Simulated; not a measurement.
# How fast states decay through LuScGa2O6, part 2 of 3

A new crystal, LuScGa2O6: structure, gap and complex bands. It is built by putting Ga for B in the LuScB2O6 structure of space group R-3, with the volume rescaled by atomic radii. The parent structure comes from the Materials Project.

PBE DFT, plane waves, PAW files (the session's first sound run).

So far. Step 2 (Relaxing the new crystal): The largest force component on a free atom ends at 0.0023 eV/Å.

The structure was built from a prototype and need not be the compound's stable phase.

## Step 3: Band edges

The energy window and the wavevectors of the next steps follow from the band edges, so these are searched first, off the mesh as well.

Contents of input.yaml:

```yaml
crystal:
  lattice:
    - [2.6282033889, 1.5173939341, 5.2506541583]
    - [-2.6282033889, 1.5173939341, 5.2506541583]
    - [0.0, -3.0347878682, 5.2506541583]
  atoms:
    - { symbol: Lu, position: [0.5, 0.5, 0.5] }
    - { symbol: Sc, position: [0.0, 0.0, 0.0] }
    - { symbol: Ga, position: [0.690926332, 0.690926332, 0.690926332] }
    - { symbol: Ga, position: [0.309073668, 0.309073668, 0.309073668] }
    - { symbol: O, position: [0.7125506698, 0.0876788529, 0.4072932253] }
    - { symbol: O, position: [0.0876788529, 0.4072932253, 0.7125506698] }
    - { symbol: O, position: [0.4072932253, 0.7125506698, 0.0876788529] }
    - { symbol: O, position: [0.9123211471, 0.5927067747, 0.2874493302] }
    - { symbol: O, position: [0.5927067747, 0.2874493302, 0.9123211471] }
    - { symbol: O, position: [0.2874493302, 0.9123211471, 0.5927067747] }
kpoints:
  mp_grid: { grid: [6, 6, 6] }
  band_path: { path: [VBM, CBM], npoints: 30 }
scf:
  occupations: { method: fixed }
hamiltonian:
  xc: pbe
output:
  eigenvalues: true
  write_potential: true
  write_density: true
  volumetric_format: npy
  elf: true
```

Started as:

```sh
$ dft run input.yaml --threads 2 --pin off --max-ram 4096MiB --backend cpu --events-out ev --progress --plain --runs-dir out
```

Numbers of over 12 decimals in the logs are rounded to 6 here.

The log of the run:

```text
[...]
Crystal: 10 atoms, lattice volume = 125.638 Å³
Basis set: ecut = 420 eV, 2489 PW (Γ)
Bands: 59, of which v1, the nominal top of the filled ones, is band 49 counted from 1 (48 counted from 0)
Symmetry: 6 space group operations
[...]
k-points: 40 of 216
[...]
SCF iter   1: F=—  HF=-27850.209084 eV  |F-HF|=—  |Δ(HF+E_count)|=         —  Δρ=2.90e-3  dr2=6.42e-3  ethr=1.77e-3  ⟨swp⟩=5.0  Hψ=8842  notcnv=0  defer=283
[...]
SCF iter   8: F=-27850.204865 eV  HF=-27850.204865 eV  |F-HF|=8.11e-8  |Δ(HF+E_count)|=   1.71e-7  Δρ=6.85e-6  dr2=7.89e-8  ethr=1.02e-10  ⟨swp⟩=13.2  Hψ=12255  notcnv=0
SCF 1 converged in 8 iterations: F = -27850.204865 eV  dr2 = 7.89e-8
[...]
NSCF: frozen V_eff on 40 k-points
[...]
SCF converged after 8 iterations
Free energy (F): -27850.204865 eV
[...]
Internal energy: -27850.204865 eV  (E = F + TS)
E sigma→0 (E₀):  -27850.204865 eV
Fermi energy:    7.884113 eV
[...]
--- Band table (eV; the first three rows and the last of 40) ---
  k-point 0: bands = [... 45 lower, 7.7183, 7.8747, 7.8747, 7.8841, 11.5040, 13.3174, 13.3174, 13.3284, ... 6 higher]
  k-point 1: bands = [... 45 lower, 7.6514, 7.7065, 7.8194, 7.8766, 12.0047, 13.2596, 13.3284, 13.3799, ... 6 higher]
  k-point 2: bands = [... 45 lower, 7.4324, 7.6020, 7.7357, 7.8224, 12.7988, 13.1301, 13.3411, 13.5093, ... 6 higher]
  k-point 39: bands = [... 45 lower, 7.6227, 7.6227, 7.7240, 7.7240, 12.5807, 13.4888, 13.4888, 13.8676, ... 6 higher]
```

The job ended after 31 s (2 threads of Arm Neoverse V2, shared host; peak memory 0.58 GiB; 61 s of CPU time).

This step gave:

```yaml
free_energy: -27850.2049 eV
fermi_energy: 7.884 eV
gap_on_the_k_mesh: 3.620 eV
gap_on_path: 3.612 eV, by band count; negative where bands overlap
direct_gap_on_path: 3.620 eV
edge_places_on_path: 0, 0.2013 1/A along the path
```

The electronic bands at the labelled points (eV, zero at the Fermi level (highest filled level under fixed occupations); v1 is the highest filled band, c1 the lowest empty one):

```csv
point,v4,v3,v2,v1,c1,c2,c3,c4
VBM,-0.20,-0.18,-0.04,0.01,4.00,5.39,5.43,5.48
halfway,-0.17,-0.08,-0.02,0.00,3.72,5.42,5.43,5.45
CBM,-0.17,-0.01,-0.01,0.00,3.62,5.43,5.43,5.44
```

ELF in the ac plane of the conventional cell at fractional y = 0.000, with atoms of Lu and Sc and Ga and O within 0.2 Å of it. It is the smooth field of the valence electrons, not physical close to the nuclei.

Values, 24 rows by 15 columns, each cell a mean:
```
0.54 0.63 0.33 0.41 0.68 0.70 0.63 0.41 0.16 0.09 0.08 0.05 0.13 0.54 0.61
0.18 0.15 0.42 0.79 0.72 0.51 0.72 0.75 0.40 0.08 0.03 0.03 0.04 0.07 0.16
0.02 0.10 0.43 0.70 0.78 0.77 0.76 0.60 0.28 0.06 0.02 0.02 0.03 0.03 0.02
0.01 0.02 0.09 0.21 0.31 0.31 0.22 0.11 0.04 0.03 0.04 0.03 0.02 0.01 0.01
0.02 0.02 0.02 0.02 0.02 0.02 0.03 0.11 0.28 0.44 0.49 0.40 0.22 0.07 0.03
0.12 0.11 0.08 0.06 0.03 0.03 0.13 0.50 0.76 0.77 0.74 0.76 0.58 0.23 0.13
0.10 0.13 0.15 0.10 0.05 0.03 0.14 0.55 0.79 0.67 0.60 0.75 0.53 0.20 0.11
0.07 0.08 0.17 0.16 0.19 0.17 0.12 0.21 0.45 0.60 0.59 0.46 0.24 0.13 0.04
0.13 0.17 0.34 0.61 0.69 0.69 0.58 0.32 0.12 0.10 0.09 0.08 0.10 0.14 0.14
0.09 0.21 0.63 0.79 0.56 0.59 0.79 0.62 0.22 0.04 0.03 0.05 0.07 0.09 0.09
0.45 0.33 0.30 0.60 0.76 0.78 0.71 0.46 0.13 0.02 0.02 0.03 0.07 0.23 0.41
0.84 0.82 0.53 0.16 0.23 0.33 0.24 0.09 0.03 0.03 0.03 0.05 0.33 0.75 0.84
0.82 0.76 0.46 0.10 0.02 0.02 0.02 0.09 0.28 0.46 0.46 0.27 0.27 0.64 0.81
0.27 0.18 0.08 0.04 0.03 0.02 0.07 0.36 0.69 0.77 0.73 0.76 0.56 0.25 0.24
0.11 0.11 0.09 0.06 0.04 0.03 0.09 0.40 0.74 0.72 0.54 0.71 0.75 0.39 0.13
0.11 0.13 0.13 0.12 0.15 0.19 0.16 0.16 0.33 0.54 0.61 0.55 0.35 0.18 0.12
0.07 0.07 0.21 0.46 0.66 0.70 0.67 0.44 0.15 0.08 0.10 0.12 0.15 0.13 0.03
0.13 0.17 0.39 0.75 0.67 0.55 0.76 0.73 0.35 0.06 0.03 0.07 0.12 0.15 0.14
0.09 0.13 0.35 0.65 0.76 0.77 0.75 0.56 0.22 0.04 0.02 0.03 0.05 0.07 0.09
0.01 0.02 0.08 0.20 0.31 0.31 0.21 0.10 0.04 0.03 0.04 0.03 0.02 0.01 0.01
0.01 0.01 0.01 0.02 0.02 0.02 0.04 0.13 0.30 0.45 0.49 0.41 0.25 0.08 0.02
0.02 0.03 0.03 0.03 0.02 0.03 0.18 0.56 0.77 0.75 0.76 0.80 0.65 0.26 0.04
0.34 0.24 0.07 0.03 0.03 0.04 0.18 0.57 0.77 0.61 0.61 0.80 0.55 0.23 0.31
0.39 0.66 0.40 0.07 0.13 0.17 0.13 0.19 0.40 0.57 0.60 0.42 0.24 0.62 0.53
```
Columns run along a (5.3 Å), rows up along c (15.8 Å), edges of the conventional cell, whose origin can differ from the input's. Atoms in or near the plane, at fractional coordinates: Lu at (0.00, 0.50), Sc at (0.00, 0.00), Ga at (0.00, 0.31), Ga at (0.00, 0.69), O at (0.33, 0.26), O at (0.36, 0.93), O at (0.31, 0.60), O at (0.64, 0.07), O at (0.69, 0.40), O at (0.67, 0.74).

Valence density in the ac plane of the conventional cell at fractional y = 0.000, with atoms of Lu and Sc and Ga and O within 0.2 Å of it. It is the smooth field of the valence electrons, not physical close to the nuclei.

Values in e/Å³, 24 rows by 15 columns, each cell a mean:
```
 5  3  1  1  1  2  1  0  0  0  0  0  0  2  4
 0  0  0  1  5  6  4  1  0  0  0  0  0  0  0
 0  0  0  0  1  2  1  0  0  0  0  0  0  0  0
 0  0  0  0  0  0  0  0  0  0  0  0  0  0  0
 0  0  0  0  0  0  0  0  0  0  0  0  0  0  0
 0  0  0  0  0  0  0  0  1  3  3  2  0  0  0
 8  2  0  0  0  0  0  0  2  5  5  3  1  1  5
28  6  1  0  0  0  0  0  0  1  1  1  0  2 17
 1  1  0  1  2  2  1  0  0  0  0  0  0  0  1
 0  0  1  3  6  6  2  0  0  0  0  0  0  0  0
 2  1  1  1  2  2  1  0  0  0  0  0  0  1  1
28 11  2  0  0  0  0  0  0  0  0  0  1  5 21
18  7  1  0  0  0  0  0  0  0  0  0  1  4 14
 1  0  0  0  0  0  0  0  1  2  4  3  1  0  1
 0  0  0  0  0  0  0  0  1  4  6  4  1  0  0
 4  1  0  0  0  0  0  0  0  1  1  1  0  1  3
30  7  1  1  1  2  1  0  0  0  0  0  0  2 18
 3  1  1  2  5  6  4  1  0  0  0  0  0  0  2
 0  0  0  1  1  2  1  0  0  0  0  0  0  0  0
 0  0  0  0  0  0  0  0  0  0  0  0  0  0  0
 0  0  0  0  0  0  0  0  0  0  0  0  0  0  0
 0  0  0  0  0  0  0  0  1  3  3  1  0  0  0
 1  0  0  0  0  0  0  0  2  5  5  2  1  0  1
 6  4  1  0  0  0  0  0  0  1  1  0  1  2  6
```
Columns run along a (5.3 Å), rows up along c (15.8 Å), edges of the conventional cell, whose origin can differ from the input's. Atoms in or near the plane, at fractional coordinates: Lu at (0.00, 0.50), Sc at (0.00, 0.00), Ga at (0.00, 0.31), Ga at (0.00, 0.69), O at (0.33, 0.26), O at (0.36, 0.93), O at (0.31, 0.60), O at (0.64, 0.07), O at (0.69, 0.40), O at (0.67, 0.74).

Electrostatic potential energy in the ac plane of the conventional cell at fractional y = 0.000, with atoms of Lu and Sc and Ga and O within 0.2 Å of it. With pseudopotentials it is smooth inside the atoms' cores, unlike the true potential.

Values in eV, 24 rows by 15 columns, each cell a mean:
```
-37 -26  -5   5   0  -5   1  10  12  12  11   9   1 -16 -34
  1   5   9  -1 -30 -40 -28   3  12  13  13  12  10   6   2
 13  13  14  11   0  -7   0  11  12  13  13  14  14  13  13
 14  14  14  14  14  13  11  11  11  12  13  14  14  14  14
 13  14  14  14  13  12  11  11  11  12  13  14  14  14  13
  6   8  11  13  13  13  13  12   2 -15 -18  -3  11  10   7
-11  -9   0   9  12  13  13  11  -8 -31 -35 -17   2  -6 -11
-11 -13  -6   7  11  12  11  11  10   6   5   7   1 -11 -12
 -7  -3   5   4  -4  -4   6  10  10  11  12  11   8   1  -5
  7   9   7 -18 -38 -37 -13  11  12  13  13  13  12  10   8
-16  -7   3   2  -6  -5   8  14  14  14  13  11   7  -2 -13
-44 -41 -19   3  10  13  14  14  14  14  12   7  -7 -35 -44
-42 -37 -14   4  10  13  14  14  14  14  12   9  -3 -28 -41
 -4   1   7  11  12  13  14  14   9 -10 -20 -12   4   4  -2
  7   8  11  12  13  12  12  12   3 -25 -37 -27   0   9   7
-10  -7   2   9  12  11  11  10  10   7   4   7   6  -4 -10
-11 -12  -7   4  -1  -5   3  10  11  12  12  10   0 -12 -12
 -9  -5   3  -6 -32 -39 -24   6  13  13  13  12   7  -2  -8
  9  11  12  10  -2  -6   2  11  12  13  13  13  13  11  10
 14  14  14  14  13  13  11  11  11  12  13  14  14  14  14
 14  14  14  14  13  12  11  11  11  12  13  14  14  14  14
 11  12  13  13  13  13  13  12   0 -17 -17   0  12  13  12
 -7  -1   6  10  12  13  13  11 -12 -34 -34 -13   7   3  -5
-43 -34  -9   5  10  12  12  11  10   6   5   7   0 -22 -41
```
Columns run along a (5.3 Å; values clipped at the 3rd and 97th percentile), rows up along c (15.8 Å), edges of the conventional cell, whose origin can differ from the input's. Atoms in or near the plane, at fractional coordinates: Lu at (0.00, 0.50), Sc at (0.00, 0.00), Ga at (0.00, 0.31), Ga at (0.00, 0.69), O at (0.33, 0.26), O at (0.36, 0.93), O at (0.31, 0.60), O at (0.64, 0.07), O at (0.69, 0.40), O at (0.67, 0.74).

The searched edges give 3.61 eV, against 3.62 eV on the mesh.

## Step 4: Decaying states in the gap, plane (101)

This step: PBE DFT, plane waves, PAW files; complex bands by layer matching along the plane's normal.

The same crystal is laid in a cell whose first two vectors span the (101) plane (indices of the standard conventional cell, whose axes can be ordered otherwise than in the bulk input). At fixed energy and wavevector in the plane the solver finds all kz, real and complex. A few wavevectors are listed, (0, 0) and (-0.0729, -0.0625) in units of the plane's reciprocal vectors; the slowest state needn't be among them.

Contents of input.yaml:

```yaml
crystal:
  lattice:
    - [6.064594504, 0.0, 0.0]
    - [2.277960398, 4.737162509, 0.0]
    - [2.277960398, 1.820879591, 4.373226058]
  atoms:
    - { symbol: Lu, position: [0.5, 0.5, 0.5] }
    - { symbol: Sc, position: [0.0, 0.0, 0.0] }
    - { symbol: Ga, position: [0.072778996, 0.309073668, 0.309073668] }
    - { symbol: Ga, position: [0.927221004, 0.690926332, 0.690926332] }
    - { symbol: O, position: [0.207522748, 0.9123211471, 0.5927067747] }
    - { symbol: O, position: [0.207522748, 0.5927067747, 0.2874493302] }
    - { symbol: O, position: [0.207522748, 0.2874493302, 0.9123211471] }
    - { symbol: O, position: [0.792477252, 0.4072932253, 0.7125506698] }
    - { symbol: O, position: [0.792477252, 0.7125506698, 0.0876788529] }
    - { symbol: O, position: [0.792477252, 0.0876788529, 0.4072932253] }
kpoints:
  mp_grid: { grid: [6, 6, 6] }
scf:
  occupations: { method: fixed }
hamiltonian:
  xc: pbe
output:
  eigenvalues: true
  transmission:
    leads: [[0, 0]]
    kpoints: [[0.0, 0.0], [-0.0729, -0.0625]]
    e_range: [-1.0, 4.61]
    de: 0.14
```

The log of the run:

```text
[...]
Crystal: 10 atoms, lattice volume = 125.638 Å³
Basis set: ecut = 420 eV, 2489 PW (Γ)
Bands: 59, of which v1, the nominal top of the filled ones, is band 49 counted from 1 (48 counted from 0)
Symmetry: 6 space group operations
[...]
k-points: 40 of 216
[...]
SCF iter   1: F=—  HF=-27850.209229 eV  |F-HF|=—  |Δ(HF+E_count)|=         —  Δρ=2.90e-3  dr2=6.42e-3  ethr=1.77e-3  ⟨swp⟩=5.0  Hψ=8801  notcnv=0  defer=280
[...]
SCF iter   8: F=-27850.204841 eV  HF=-27850.204841 eV  |F-HF|=8.06e-8  |Δ(HF+E_count)|=   1.72e-7  Δρ=6.79e-6  dr2=7.83e-8  ethr=1.02e-10  ⟨swp⟩=13.2  Hψ=12427  notcnv=0
SCF 1 converged in 8 iterations: F = -27850.204841 eV  dr2 = 7.83e-8
[...]
transmission: 8 of 16 steps passed
transmission: 16 of 16 steps passed
SCF converged after 8 iterations
Free energy (F): -27850.204841 eV
[...]
Internal energy: -27850.204841 eV  (E = F + TS)
E sigma→0 (E₀):  -27850.204841 eV
Fermi energy:    7.884113 eV
[...]
--- Band table (eV; the first three rows and the last of 40) ---
  k-point 0: bands = [... 45 lower, 7.7183, 7.8747, 7.8747, 7.8841, 11.5040, 13.3174, 13.3174, 13.3284, ... 6 higher]
  k-point 1: bands = [... 45 lower, 7.6514, 7.7065, 7.8194, 7.8766, 12.0047, 13.2596, 13.3284, 13.3799, ... 6 higher]
  k-point 2: bands = [... 45 lower, 7.4324, 7.6020, 7.7357, 7.8224, 12.7988, 13.1301, 13.3411, 13.5093, ... 6 higher]
  k-point 39: bands = [... 45 lower, 7.6227, 7.6227, 7.7240, 7.7240, 12.5807, 13.4888, 13.4888, 13.8676, ... 6 higher]
--- Transmission ---
  basis      : 255 plane waves across, 8 finite elements along
  points     : 2, as listed
  energies   : 41 from -1.000000 to 4.600000 eV about the Fermi level, 0.140000 eV apart; the leads are filled to 1.809930 eV, and channels, transmission and decay are at 1.800000 eV
  crystal 0  : Ga2O6Sc1Lu1, at the sites [0, 0], period 4.3732 Å: whole cells are its period
    offset         : up to 0.0000 Å between an atom of the period and one for which it stands
    channels       : 0.000000e0 a spin
    conductance    : none, the energies end too early or step too widely for 300 K: set another output.transmission.e_range or a lower de, or, where they end at an eighth of basis.ecutwfc, a higher one
    slowest decay  : 0.2914 /Å at (0.0000, 0.0000)
```

The job ended after 55 s (2 threads; peak memory 0.92 GiB).

Numbers from this step:

```
free energy                                               : -27850.2048 eV
level to which the leads are filled                       : 1.810 eV from the Fermi level
decay constant at the filling level, zone centre          : 0.2914 Å⁻¹
decay constant at the filling level, slowest listed point : 0.2914 Å⁻¹
```

K parallel (0, 0); values up to 1.5 1/Å, a degenerate pair printed once or twice; energies at which all values exceed this have no row. Im kz of the slowest decaying states against energy, zero at the highest filled level on the SCF mesh:

```csv
energy (eV),decay 1 (Å⁻¹),decay 2 (Å⁻¹),decay 3 (Å⁻¹),decay 4 (Å⁻¹)
-1.00,0.0931,0.178,0.191,0.318
-0.72,0.124,0.160,0.307,0.331
-0.58,0.074,0.263,0.299,0.776
-0.30,0.168,0.280,0.286,0.314
-0.16,0.0536,0.0915,0.110,0.149
-0.02,0.149,0.286,0.362,0.390
0.12,0.124,0.234,0.262,0.329
0.40,0.200,0.364,0.377,0.431
0.54,0.223,0.408,0.412,0.450
0.82,0.255,0.464,0.477,0.479
0.96,0.266,0.485,0.487,0.509
1.24,0.282,0.501,0.517,0.560
1.52,0.290,0.509,0.541,0.602
1.66,0.291,0.512,0.550,0.621
1.94,0.290,0.515,0.565,0.653
2.08,0.287,0.516,0.571,0.667
2.36,0.275,0.515,0.580,0.690
2.64,0.257,0.511,0.584,0.707
2.78,0.244,0.508,0.585,0.713
3.06,0.210,0.501,0.584,0.722
3.20,0.186,0.497,0.583,0.724
3.48,0.113,0.467,0.505,0.577
3.76,0.435,0.508,0.568,0.700
3.90,0.418,0.508,0.562,0.691
4.18,0.378,0.506,0.549,0.669
4.32,0.353,0.505,0.541,0.656
4.60,0.286,0.501,0.522,0.621
```

K parallel (-0.0729, -0.0625); values up to 1.5 1/Å, a degenerate pair printed once or twice; energies at which all values exceed this have no row. Table of Im kz of the slowest decaying states by energy, zero at the highest filled level on the SCF mesh:

```csv
energy (eV),decay 1 (Å⁻¹),decay 2 (Å⁻¹),decay 3 (Å⁻¹),decay 4 (Å⁻¹)
-1.00,0.0432,0.100,0.126,0.198
-0.58,0.0704,0.150,0.210,0.309
-0.16,0.0553,0.121,0.136,0.137
-0.02,0.0547,0.150,0.163,0.252
0.26,0.199,0.307,0.347,0.352
0.54,0.245,0.409,0.424,0.426
0.96,0.284,0.466,0.492,0.494
1.38,0.302,0.492,0.523,0.535
1.80,0.306,0.508,0.523,0.562
2.22,0.296,0.516,0.517,0.579
2.64,0.272,0.506,0.519,0.586
3.06,0.228,0.488,0.518,0.586
3.34,0.179,0.470,0.517,0.582
3.76,0.431,0.514,0.570,0.576
4.18,0.375,0.511,0.551,0.556
4.60,0.281,0.505,0.527,0.527
```

At the listed wavevectors the last open channel is at -0.02 eV and the next at +3.62 eV on the grid. At +1.80 eV, the grid energy nearest the filling level (the middle of the gap on the SCF mesh), the slowest state at the listed wavevectors decays with κ = 0.291 Å⁻¹, its amplitude falling by e over 3.4 Å. Through 1 nm of this crystal that state's transmission falls by exp(−2 × 0.291 Å⁻¹ × 10 Å) = 0.0029.

## Step 5: Decay over the two-dimensional zone

The listed points could miss the slowest state, so one energy near mid-gap is solved on a mesh of 8×10.

Edit input.yaml of step 4 so:

```diff
@@ -24,6 +24,2 @@
   eigenvalues: true
-  transmission:
-    leads: [[0, 0]]
-    kpoints: [[0.0, 0.0], [-0.0729, -0.0625]]
-    e_range: [-1.0, 4.61]
-    de: 0.14
+  transmission: { leads: [[0, 0]], kmesh: [8, 10], e_range: [1.81, 1.82], de: 0.05 }
```

The log of the run:

```text
[...]
Crystal: 10 atoms, lattice volume = 125.638 Å³
Basis set: ecut = 420 eV, 2489 PW (Γ)
Bands: 59, of which v1, the nominal top of the filled ones, is band 49 counted from 1 (48 counted from 0)
Symmetry: 6 space group operations
[...]
k-points: 40 of 216
[...]
SCF iter   1: F=—  HF=-27850.209229 eV  |F-HF|=—  |Δ(HF+E_count)|=         —  Δρ=2.90e-3  dr2=6.42e-3  ethr=1.77e-3  ⟨swp⟩=5.0  Hψ=8801  notcnv=0  defer=280
[...]
SCF iter   8: F=-27850.204841 eV  HF=-27850.204841 eV  |F-HF|=8.06e-8  |Δ(HF+E_count)|=   1.72e-7  Δρ=6.79e-6  dr2=7.83e-8  ethr=1.02e-10  ⟨swp⟩=13.2  Hψ=12427  notcnv=0
SCF 1 converged in 8 iterations: F = -27850.204841 eV  dr2 = 7.83e-8
[...]
transmission: 42 of 294 steps passed
transmission: 63 of 294 steps passed
[...]
transmission: 294 of 294 steps passed
SCF converged after 8 iterations
Free energy (F): -27850.204841 eV
[...]
Internal energy: -27850.204841 eV  (E = F + TS)
E sigma→0 (E₀):  -27850.204841 eV
Fermi energy:    7.884113 eV
[...]
--- Band table (eV; the first three rows and the last of 40) ---
  k-point 0: bands = [... 45 lower, 7.7183, 7.8747, 7.8747, 7.8841, 11.5040, 13.3174, 13.3174, 13.3284, ... 6 higher]
  k-point 1: bands = [... 45 lower, 7.6514, 7.7065, 7.8194, 7.8766, 12.0047, 13.2596, 13.3284, 13.3799, ... 6 higher]
  k-point 2: bands = [... 45 lower, 7.4324, 7.6020, 7.7357, 7.8224, 12.7988, 13.1301, 13.3411, 13.5093, ... 6 higher]
  k-point 39: bands = [... 45 lower, 7.6227, 7.6227, 7.7240, 7.7240, 12.5807, 13.4888, 13.4888, 13.8676, ... 6 higher]
--- Transmission ---
  basis      : 255 plane waves across, 7 finite elements along
  points     : 42, standing for a mesh of 8 x 10
  energies   : 1 from 1.810000 to 1.810000 eV about the Fermi level; the leads are filled to 1.809930 eV, and channels, transmission and decay are at 1.810000 eV
[...]
channels       : 0.000000e0 a spin
    conductance    : none, crystal 0 has no channel at the energies, or these end too early or step too widely for 300 K: set another output.transmission.e_range or a lower de, or, where they end at an eighth of basis.ecutwfc, a higher one
    slowest decay  : 0.2913 /Å at (0.0000, 0.0000)
```

Wall time 76 s (2 threads); peak memory 0.96 GiB.

This step gave:

```yaml
least_decay_constant_on_the_mesh: 0.2913 Å⁻¹
```

Slowest decay constant (1/Å; 0 where a channel is open) over k1 and k2. At 1.8100 eV from the Fermi level.

Values, 10 rows by 8 columns:
```
0.550 0.526 0.484 0.472 0.458 0.458 0.507 0.547
0.520 0.499 0.472 0.449 0.426 0.430 0.474 0.514
0.490 0.476 0.448 0.406 0.375 0.378 0.426 0.472
0.459 0.445 0.406 0.356 0.318 0.330 0.388 0.436
0.441 0.424 0.381 0.322 0.291 0.322 0.381 0.424
0.459 0.436 0.388 0.330 0.318 0.356 0.406 0.445
0.490 0.472 0.426 0.378 0.375 0.406 0.448 0.476
0.520 0.514 0.474 0.430 0.426 0.449 0.472 0.499
0.550 0.547 0.507 0.458 0.458 0.472 0.484 0.526
0.524 0.537 0.499 0.470 0.476 0.470 0.499 0.537
```
Columns: k1 (b1) from -0.5 to 0.375; rows upwards: k2 (b2) from -0.5 to 0.4.

The least value on the mesh is 0.291 Å⁻¹ at +1.81 eV. At that energy the listed points give about 0.291 Å⁻¹ by interpolation, so the mesh holds no clearly slower state.

(Part 2 of 3 ends here.)

[Logs are printed without paths, hosts, clocks, repeated set-up lines and the standing remarks that a program may print on its own settings, such as how far it seeks lower states.]

[Hosts, paths, dates, database ids (printed as entryN), source tags and the programs' standing remarks are cut or masked in the printed files.]

[New means built here by substitution; the compound itself may be known and measured.]
